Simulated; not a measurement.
# Au(100) / 1 layer Al(100) / Au(100): conductance against the functional, part 2 of 2

Wanted: the least effort in the functional that serves for the transmission of Au(100) / 1 layer Al(100) / Au(100).

unnamed code; plane-wave DFT, LDA, PAW files; ballistic transport by layer matching (Landauer), zero bias (the session's first sound run).

So far, junction conductance per cell (G₀): step 2 (rung 1, LDA) 0.741; step 3 (PBEsol) 0.732; step 4 (PBE) 0.737. Also lead conductance per cell (G₀): 0.942 in steps 2, 3 and 4.

## (5) Rung 4

This rung of a ladder sets the functional to rpbe, with a cutoff of 420 eV.

This step: plane-wave DFT, RPBE, PAW files; ballistic transport by layer matching (Landauer), zero bias.

The input, input.yaml:

```yaml
crystal:
  lattice:
    - [2.8837582304, 0.0, 0.0]
    - [0.0, 2.8837582304, 0.0]
    - [0.0, 0.0, 20.3461663977]
  atoms:
    - { symbol: Au, position: [0.0, 0.0, 0.0501107914] }
    - { symbol: Au, position: [0.5, 0.5, 0.1503323742] }
    - { symbol: Au, position: [0.0, 0.0, 0.250553957] }
    - { symbol: Au, position: [0.5, 0.5, 0.3507755398] }
    - { symbol: Al, position: [0.0, 0.0, 0.4498892086] }
    - { symbol: Au, position: [0.5, 0.5, 0.5490028775] }
    - { symbol: Au, position: [0.0, 0.0, 0.6492244602] }
    - { symbol: Au, position: [0.5, 0.5, 0.749446043] }
    - { symbol: Au, position: [0.0, 0.0, 0.8496676258] }
    - { symbol: Au, position: [0.5, 0.5, 0.9498892086] }
kpoints:
  mp_grid: { grid: [11, 11, 2] }
hamiltonian:
  xc: rpbe
scf:
  occupations: { method: fermi_dirac, width: 0.1 }
output:
  transmission:
    leads: [[0, 1]]
    kmesh: [16, 16]
    e_range: [-0.27, 0.27]
    de: 0.036
```

Launch:

```sh
> dft run input.yaml --threads 4 --pin off --max-ram 8192MiB --backend cpu --events-out ev --progress --plain --runs-dir out
```

Numbers of over 12 decimals in the logs are rounded to 6 here.

Log:

```text
[...]
Crystal: 10 atoms, lattice volume = 169.200 Å³
Basis set: ecut = 420 eV, 3287 PW (Γ)
Bands: 105, of which v1, the nominal top of the filled ones, is band 87 counted from 1 (86 counted from 0)
Symmetry: 16 space group operations
[...]
k-points: 42 of 242
[...]
--- Transmission ---
  basis      : 69 plane waves across, 30 finite elements along
  points     : 45, standing for a mesh of 16 x 16
[...]
filled         : 56.0 meV over the level at which it is neutral
    channels       : 9.414062e-1 a spin
[...]
slowest decay  : 0.0912 /Å at (0.5000, 0.2500)
  junction   : crystal 0 to crystal 0, -0.70 to 17.61 Å
    transmission   : 7.368130e-1 a spin
[...]
resistance     : 3.2426e-4 Ω µm² beyond half of each lead's own
[key lines of the parts left out:]
SCF converged after 9 iterations
Free energy (F): -119011.794239 eV
Fermi energy:    19.817532 eV
```

It took 32 s on 4 threads of Arm Neoverse V1, shared host; peak memory 0.9 GiB.

Numbers from this step:

| Quantity | Value |
| --- | --- |
| free energy | -119011.7942 eV |
| energy at zero smearing | -119011.7463 eV |
| Fermi energy | 19.82 eV |
| step of the lead's potential | 2.9 meV |
| lead conductance per cell | 0.9425 G₀ |
| conductance of the junction | 6.84e14 S/m² |
| junction conductance per cell | 0.7336 G₀ |
| estimated errors of the junction's conductance | 0.1, 0, 14.6, 0.3, 1.3 % (energy step, band edges, k-mesh, leads' steps, distance from neutral) |
| area resistance that the stack adds (contact term taken off, spin by spin) | 0.3243 fΩ m² |

Per spin. Transmission, zone mean against energy, zero at the Fermi level:

```csv
energy (eV),"transmission, zone mean"
-0.270,0.682
-0.234,0.679
-0.198,0.659
-0.162,0.673
-0.126,0.693
-0.090,0.717
-0.054,0.730
-0.018,0.736
0.018,0.737
0.054,0.731
0.090,0.737
0.126,0.751
0.162,0.748
0.198,0.770
0.234,0.778
0.270,0.783
```

The conductance of the junction is 6.8e14 S/m², 0.52 % under the 6.9e14 S/m² of the last finished run, within the error estimates, leads' steps apart, of 14 and 15 %.

## (6) Rung 5, cutoff 500 eV

This rung of a ladder sets the functional to r2scan, with a cutoff of 500 eV.

This step: plane-wave DFT, r2SCAN, PAW files; ballistic transport by layer matching (Landauer), zero bias.

Edit input.yaml of step 5 so:

```diff
@@ -19,3 +19,3 @@
 hamiltonian:
-  xc: rpbe
+  xc: r2scan
 scf:
```

Log:

```text
[...]
Crystal: 10 atoms, lattice volume = 169.200 Å³
Basis set: ecut = 500 eV, 4339 PW (Γ), exchange–correlation on 96×96×600 points (64 copies of the dense FFT grid, shifted against one another)
Bands: 105, of which v1, the nominal top of the filled ones, is band 87 counted from 1 (86 counted from 0)
Symmetry: 16 space group operations
[...]
k-points: 42 of 242
[...]
--- Transmission ---
  basis      : 89 plane waves across, 28 finite elements along
  points     : 45, standing for a mesh of 16 x 16
[...]
filled         : 72.4 meV over the level at which it is neutral
    channels       : 9.414062e-1 a spin
[...]
slowest decay  : 0.0720 /Å at (0.5000, 0.2500)
  junction   : crystal 0 to crystal 0, -0.70 to 17.61 Å
    transmission   : 7.165922e-1 a spin
[...]
resistance     : 3.6602e-4 Ω µm² beyond half of each lead's own
[key lines of the parts left out:]
SCF converged after 10 iterations
Free energy (F): -119012.383635 eV
Fermi energy:    19.587065 eV
```

It took 53 s on 4 threads; peak memory 1.4 GiB.

Numbers from this step:

| Quantity | Value |
| --- | --- |
| free energy | -119012.3836 eV |
| energy at zero smearing | -119012.3384 eV |
| Fermi energy | 19.59 eV |
| step of the lead's potential | 3.6 meV |
| ballistic conductance of the lead | 8.80e14 S/m² |
| estimated errors of the lead's conductance | 0, 8.6, 0.7 % (band edges, k-mesh, distance from neutral) |
| lead conductance per cell | 0.9443 G₀ |
| conductance of the junction | 6.66e14 S/m² |
| junction conductance per cell | 0.7143 G₀ |
| estimated errors of the junction's conductance | 0.1, 0, 15.1, 0.4, 2 % (energy step, band edges, k-mesh, leads' steps, distance from neutral) |
| area resistance that the stack adds (contact term taken off, spin by spin) | 0.3660 fΩ m² |

The conductance of the junction is 6.7e14 S/m², 2.6 % under the 6.8e14 S/m² of the last finished run, within the error estimates, leads' steps apart, of 15 and 15 %.

## (7) The ladder

Times are for 4 threads of Arm Neoverse V1, shared host. The series side by side:

```csv
no.,rung,conductance of the junction (S/m²),"area resistance that the stack adds (contact term taken off, spin by spin) (fΩ m²)",time,memory (GiB)
1,lda,6.90e14,0.3104,33 s,0.89
2,pbesol,6.82e14,0.3263,32 s,0.89
3,pbe,6.87e14,0.3165,33 s,0.89
4,rpbe,6.84e14,0.3243,32 s,0.90
5,r2scan,6.66e14,0.3660,53 s,1.4
```

The runs together. The transmission, zone mean by energy, zero at the Fermi level:

```csv
energy (eV),lda,pbesol,pbe,rpbe,r2scan
-0.270,0.686,0.682,0.685,0.682,0.667
-0.234,0.689,0.684,0.682,0.679,0.649
-0.198,0.695,0.687,0.668,0.659,0.644
-0.162,0.673,0.667,0.676,0.673,0.656
-0.126,0.692,0.685,0.697,0.693,0.676
-0.090,0.715,0.703,0.719,0.717,0.700
-0.054,0.735,0.726,0.734,0.730,0.710
-0.018,0.743,0.734,0.741,0.736,0.715
0.018,0.746,0.737,0.741,0.737,0.717
0.054,0.741,0.734,0.735,0.731,0.714
0.090,0.742,0.734,0.740,0.737,0.725
0.126,0.755,0.745,0.756,0.751,0.720
0.162,0.770,0.756,0.739,0.748,0.729
0.198,0.772,0.764,0.775,0.770,0.745
0.234,0.784,0.775,0.782,0.778,0.754
0.270,0.789,0.780,0.787,0.783,0.760
```

## (8) What came out

```
conductance, functional lda    : 0.6900×10¹⁵ S/m²
conductance, functional pbesol : 0.6822×10¹⁵ S/m²
conductance, functional pbe    : 0.6871×10¹⁵ S/m²
conductance, functional rpbe   : 0.6835×10¹⁵ S/m²
conductance, functional r2scan : 0.6655×10¹⁵ S/m²
```

**Reading.** Over the ladder the conductance spans 3.7 %. The choices span 3.7 % in the conductance and a factor of 1.7 in time; none of them is the reference. Spin-orbit coupling is left out, which matters for Au. The program's error estimate for the conductance, leads' steps apart, is near 15 %. Al(100) is stretched by 0.75 % in plane to fit Au(100).

[Logs are printed without paths, hosts, clocks, repeated set-up lines and the standing remarks that a program may print on its own settings, such as how far it seeks lower states.]

[Hosts, paths, dates, database ids (printed as entryN), source tags and the programs' standing remarks are cut or masked in the printed files.]
